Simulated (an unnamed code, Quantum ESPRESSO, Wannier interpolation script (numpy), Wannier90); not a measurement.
# 2H MoI2 monolayer: anisotropy of the anomalous Hall effect, part 2 of 2

Aim: see how the Hall vector of 2H MoI2 monolayer follows the direction of the moments.

unnamed code; PBE with U = 1 eV on Mo, plane waves, spinors with spin–orbit coupling; Wannier interpolation.

So far. Step 7 (Sums over the zone): On the meshes from coarse to fine the spin Hall component z:xy at 300 K reads 0.040, 0.060 and 0.060 (hbar/e) e²/h. The value is small.

**8. Self-consistent run, the unnamed code**

Level of this step: PBE+U plane-wave DFT on spinors with spin-orbit coupling, norm-conserving fully relativistic potentials (unnamed code).

The moments are set along another axis, and the chain is run anew.

Starting order: parallel moments, majority spin along (1.00, 0.00, 0.00).

input.yaml

```yaml
crystal:
  lattice:
    - [3.854556191, 0.0, 0.0]
    - [-1.9272780955, 3.3381435817, 0.0]
    - [0.0, 0.0, 16.79]
  atoms:
    - { symbol: Mo, position: [0.0, 0.0, 0.5], spin: 2.0, spin_axis: [1.0, 0.0, 0.0] }
    - { symbol: I, position: [0.3333333333, 0.6666666667, 0.606398599] }
    - { symbol: I, position: [0.3333333333, 0.6666666667, 0.393601401] }
kpoints:
  mp_grid: { grid: [6, 6, 1] }
  band_path:
    path:
      - [0.0, 0.0, 0.0]
      - [0.5, 0.0, 0.0]
      - [0.3333333333, 0.3333333333, 0.0]
      - [0.0, 0.0, 0.0]
    npoints: 15
scf:
  occupations: { method: fermi_dirac, width: 0.05 }
  n_extra_bands: 10
  max_iter: 120
hamiltonian:
  xc: pbe
  pseudopotentials: { kind: nc_fr }
  hubbard: { sites: [{ species: Mo, l: d, u_eff: 1.0 }] }
magnetization:
  noncollinear: true
  spin_orbit: true
basis:
  ecutwfc: 870.0
output:
  write_bands: true
  eigenvalues: true
checkpoint:
  write: ck
```

On the command line:

```console
dft run input.yaml --threads 4 --pin off --max-ram 10240MiB --backend cpu --events-out ev --progress --plain --runs-dir out
```

Numbers of over 12 decimals in the logs are rounded to 6 here.

Output:

```text
[...]
Crystal: 3 atoms, lattice volume = 216.038 Å³
Basis set: ecut = 870 eV, 12669 PW (Γ)
Bands: 38, of which v1, the nominal top of the filled ones, is band 28 counted from 1 (27 counted from 0)
Symmetry: 2 space group operations + 2 with time reversal
[...]
k-points: 13 of 36 (time reversal used)
[...]
k-point 0: bands = [... 24 lower, -0.2884, 1.0110, 1.5058, 1.5064, 1.6461, 1.6497, 2.4417, 2.4434, ... 6 higher]
  k-point 1: bands = [... 24 lower, -0.5221, 0.9541, 1.1354, 1.2193, 1.5633, 2.0090, 2.3956, 2.6246, ... 6 higher]
  k-point 2: bands = [... 24 lower, -0.8393, 0.6937, 0.8390, 1.0073, 2.0988, 2.4909, 2.6586, 2.8812, ... 6 higher]
  k-point 12: bands = [... 24 lower, -0.6365, 0.6988, 1.0528, 1.1337, 2.1448, 2.5624, 2.7264, 2.9579, ... 6 higher]
Occupation matrices written to <dir>
[key lines of the parts left out:]
SCF converged after 16 iterations
Magnetization: |M| = 2.1027 μB,  M = (+2.1027, -0.0000, -0.0000) μB
Free energy (F): -2614.800196 eV
Fermi energy:    1.562343 eV
```

The job ended after 95 s (4 threads of Arm Neoverse V1, shared host; peak memory 2.8 GiB; 6.3 min of CPU time).

This step gave:

```
Fermi energy  : 1.562 eV
magnetization : 2.103 μB
```

The run ends ferromagnetic, in the typed pattern.

**9. The Wannier set**

The Wannier step is made anew for this run.

Trial orbitals: Mo 5s, Mo 4d, I 5s and I 5p (28 spinor functions). The windows are counted from the Fermi energy of the run before: outer to 10.0 eV above it, frozen to 2.1 eV.

input.yaml, the sections that differ from step 8:

```yaml
kpoints:
  mp_grid: { grid: [6, 6, 1] }
checkpoint:
  read: ck
  post_process_only: true
output:
  wannier:
    kmesh: [4, 4, 1]
    projections:
      - { species: Mo, l: s, shell: 5 }
      - { species: Mo, l: d, shell: 4 }
      - { species: I, l: s, shell: 5 }
      - { species: I, l: p, shell: 5 }
    seedname: w
    disentanglement:
      window: [-13.5, 11.56]
      frozen_window: [-13.5, 3.62]
      conv_tol: 1.0e-07
      mix: 0.5
    minimise: true
    conv_tol: 1.0e-05
    max_iter: 1500
    write_tb: true
    ahc: { kmesh: [16, 16, 1], sigma_tolerance_s_per_cm: 25.0 }
# crystal, scf, hamiltonian, magnetization, basis: as in step 8
```

Output:

```text
[...]
Crystal: 3 atoms, lattice volume = 216.038 Å³
Basis set: ecut = 870 eV, 12669 PW (Γ)
Bands: 38, of which v1, the nominal top of the filled ones, is band 28 counted from 1 (27 counted from 0)
Symmetry: 2 space group operations + 2 with time reversal
[...]
k-points: 13 of 36 (time reversal used)
Projection manifold: j_resolved (fully-relativistic pseudo-atomic orbitals)
[...]
WARN: <dir> 52 periodic images of 52 elements of H(R) lie 4.88e-4 to 1.95e-3 Å beyond their element's nearest image, near the 9.77e-4 Å window within which an element is shared among its images; whether they share it moves the interpolated H(k) by 2.0e-2 eV (Frobenius norm, root mean square over the Brillouin zone); at the model's own mesh points H(k) does not change
WARN: <dir> no σ is stated at 1 of the 1 levels, the first of them 1.562343 eV: `reason` in the file says why, and [fermi.scan] is what the scan of the model gave there
[key lines of the parts left out:]
Magnetization: |M| = 2.1027 μB,  M = (+2.1027, +0.0000, +0.0000) μB
Free energy (F): -2614.800196 eV
Fermi energy:    1.562343 eV
```

Wall time 2.6 min (4 threads); peak memory 2.7 GiB.

Numbers from this step:

| Quantity | Value |
| --- | --- |
| gauge-invariant spread | 39.25 Å² |
| total spread | 46.44 Å² |
| line searches of the spread | 76 |
| subspace iterations | 775 |

The run warns that some states missed the solver's threshold; the test on the path below shows whether that reached the model.

**10. Berry-phase sums**

The script again builds its own model from the overlaps and sums it.

berry.in

```
seed = w
model = projections
fermi_energy = 1.56234
temperature = 300
threads = 4
electrons = 20
moments = 1.434 0.000 -0.000  0.026 -0.000 -0.000  0.026 0.000 -0.000
meshes = 48 48 1  104 104 1  156 156 1
reduce_mesh = true
outer_window = -13.5 11.07
frozen_window = -13.5 3.87
subspace_iterations = 15
spread_steps = 150
start = atomic
broadening = 0.05
plane = -0.5 -0.5 -0.0  1 0 0  0 1 0
plane_points = 61
node_window = 0.2
node_mesh = 14
tight_binding_limit = true
bands_file = bands.tsv
path = 0 0 0  0.5 0 0  0.33333333 0.33333333 0  0 0 0
check_window = 1.5
```

On the command line:

```console
python berry.py berry.in
```

Output:

```text
Wannier interpolation of Berry-phase quantities

 bands 64, functions 28, k-points 16 (4 4 1), neighbours 8
 states in the outer window: 50 to 55; frozen: 26 to 27
 subspace: Omega_I = 42.4435 A^2 after 15 iterations; least singular value of the projections 3.64e-01; spread descent 150 steps; share on the trial orbitals 0.9828
 total spread 50.6641 A^2
   n      centre (A)                     spread (A^2)
   1    0.0000    0.0711    8.3950     3.0673
   2    0.0000    0.0711    8.3950     3.0673
   3    0.0000   -0.0006    8.3950     1.7542
   4    0.0000   -0.0006    8.3950     1.7542
   5    0.0000   -0.0051    8.3950     1.6650
   6    0.0000   -0.0051    8.3950     1.6650
[...]
sums are averaged over 4 operations of the point group (2 with time reversal)
 Fermi level of the model for 20 electrons at 300 K: 1.5691 eV (+7 meV from the typed one)

 bands on the path within 1.5 eV of the Fermi level: miss against the run's own, r.m.s. 36.8 meV, largest 152 meV (698 levels)
 model ready after 3 s

 anomalous Hall conductivity at the Fermi level (S/cm)
   mesh            T = 0: yz          zx          xy    |  T: yz          zx          xy       seconds   points summed
   48   48    1         -0.5         0.0         0.0  |        -0.5         0.0         0.0       1.0      2304
  104  104    1         -0.6         0.0         0.0  |        -0.5         0.0         0.0       1.2      2928
  156  156    1         -0.6         0.0         0.0  |        -0.5         0.0         0.0       2.6      6400
 mesh 48 48 1: spin Hall z:xy x:yz y:zx       9.9      -1.7      -8.6; orbital     154.0    -185.5     160.5; Nernst  -0.005   0.000   0.000
 mesh 104 104 1: spin Hall z:xy x:yz y:zx       9.8      -1.7      -8.6; orbital     153.7    -185.5     160.3; Nernst  -0.005   0.000   0.000
 mesh 156 156 1: spin Hall z:xy x:yz y:zx       9.9      -1.7      -8.6; orbital     154.2    -185.5     160.7; Nernst  -0.005   0.000   0.000
 without the off-diagonal position elements, mesh 104 104 1, at T:        -0.6         0.0         0.0
 largest part removed by the averaging on the shifted mesh 48 48 1 (noise of model and mesh): ahc 0, shc 0, ohc 1

 at the Fermi level, T = 300 K: states below 20.000, density of states 1.168 /eV a cell
 anomalous Nernst conductivity yz zx xy (A/(m K)):    -0.005     0.000     0.000
 plasma energies xx yy zz (eV):    0.847    0.828    0.000
 spin moment of the model (muB):    2.058    0.000    0.000
 orbital moment about the atoms (muB):  -0.0486   0.0000   0.0000
 spin Hall conductivity ((hbar/e) S/cm); rows current, columns field
   x         0.0        0.0        0.0
             0.0        0.0       -1.7
             0.0        2.5        0.0
   y         0.0        0.0        6.8
             0.0        0.0        0.0
            -8.6        0.0        0.0
   z         0.0        9.9        0.0
            -8.7        0.0        0.0
             0.0        0.0        0.0
 orbital (atom-centred) Hall conductivity ((hbar/e) S/cm); rows current, columns field
   x         0.0        0.0        0.0
             0.0        0.0     -185.5
             0.0     -143.6        0.0
   y         0.0        0.0      191.9
             0.0        0.0        0.0
           160.7        0.0        0.0
   z         0.0      154.2        0.0
          -137.2        0.0        0.0
             0.0        0.0        0.0
 Berry curvature dipole D_ab:   0.0000   0.0000   0.0023   0.0000   0.0000   0.0000   0.0000   0.0000   0.0000

[...]
curvature map on 61 x 61 points: largest |Omega| x y z (A^2)        0.3        0.2        7.3

 touching points of neighbouring bands within 0.2 eV: 1 found (0 s; the search isn't exhaustive)
    k (fractional)              lower band  E-EF (eV)  Chern number
   0.0000   0.0079   0.0000       19      -0.064 line or unresolved

 done after 11 s
```

It took 11 s on 4 threads; peak memory 0.14 GiB; 29 s of CPU time.

The model follows the run's bands within 1.5 eV of the Fermi energy to 37 meV r.m.s. and 152 meV at worst, inside the 50 and 400 meV that were set as limits.

The magnetic point group allows no Hall current in the plane, so the Hall and Nernst sums vanish at every filling.

**11. The runs together**

| run | Hall conductance, xy (e²/h) | miss along the path near the Fermi energy, r.m.s. (eV) | core-minutes |
| --- | --- | --- | --- |
| spin along (0.00, 0.00, 1.00) | -0.6 | 0.0354 | – |
| spin along (1.00, 0.00, 0.00) | 0 | 0.0368 | 18 |

**12. Results**

- Hall conductance, xy, spin along (0.00, 0.00, 1.00): -0.6 e²/h
- Hall conductance, xy, spin along (1.00, 0.00, 0.00): 0 e²/h

What this shows: The sheet's Hall conductance is -0.6 e²/h with the spin along the normal and 0 e²/h with it in the plane, where the symmetry of this direction forbids it at every filling. Some of the Wannier steps also ran the program's own minimisation, which isn't used in the sums. The free energy is lowest for spin along (0.00, 0.00, 1.00), by 5.1 meV a cell; on these meshes that difference is a rough guide at best. Only the intrinsic part is computed; wherever there are carriers, scattering adds side-jump and skew parts of either sign. The typed magnetic state was kept; it was not shown to be the lowest, and a real sample may order otherwise.

[Logs and program files are shortened in this print: banners, set-up blocks, solver, clock and traceback lines can be left out without a mark of their own.]

[Logs are printed without paths, hosts, clocks, repeated set-up lines and the standing remarks that a program may print on its own settings, such as how far it seeks lower states.]

[Hosts, paths, dates, database ids (printed as entryN), source tags and the programs' standing remarks are cut or masked in the printed files.]

[Where a cell is said to come from a database of computed structures, the database is the Materials Project.]

[Lattice constants of own cells that a recipe calls measured were typed without a cited source.]

[This study's Quantum ESPRESSO runs used version 7.5.]
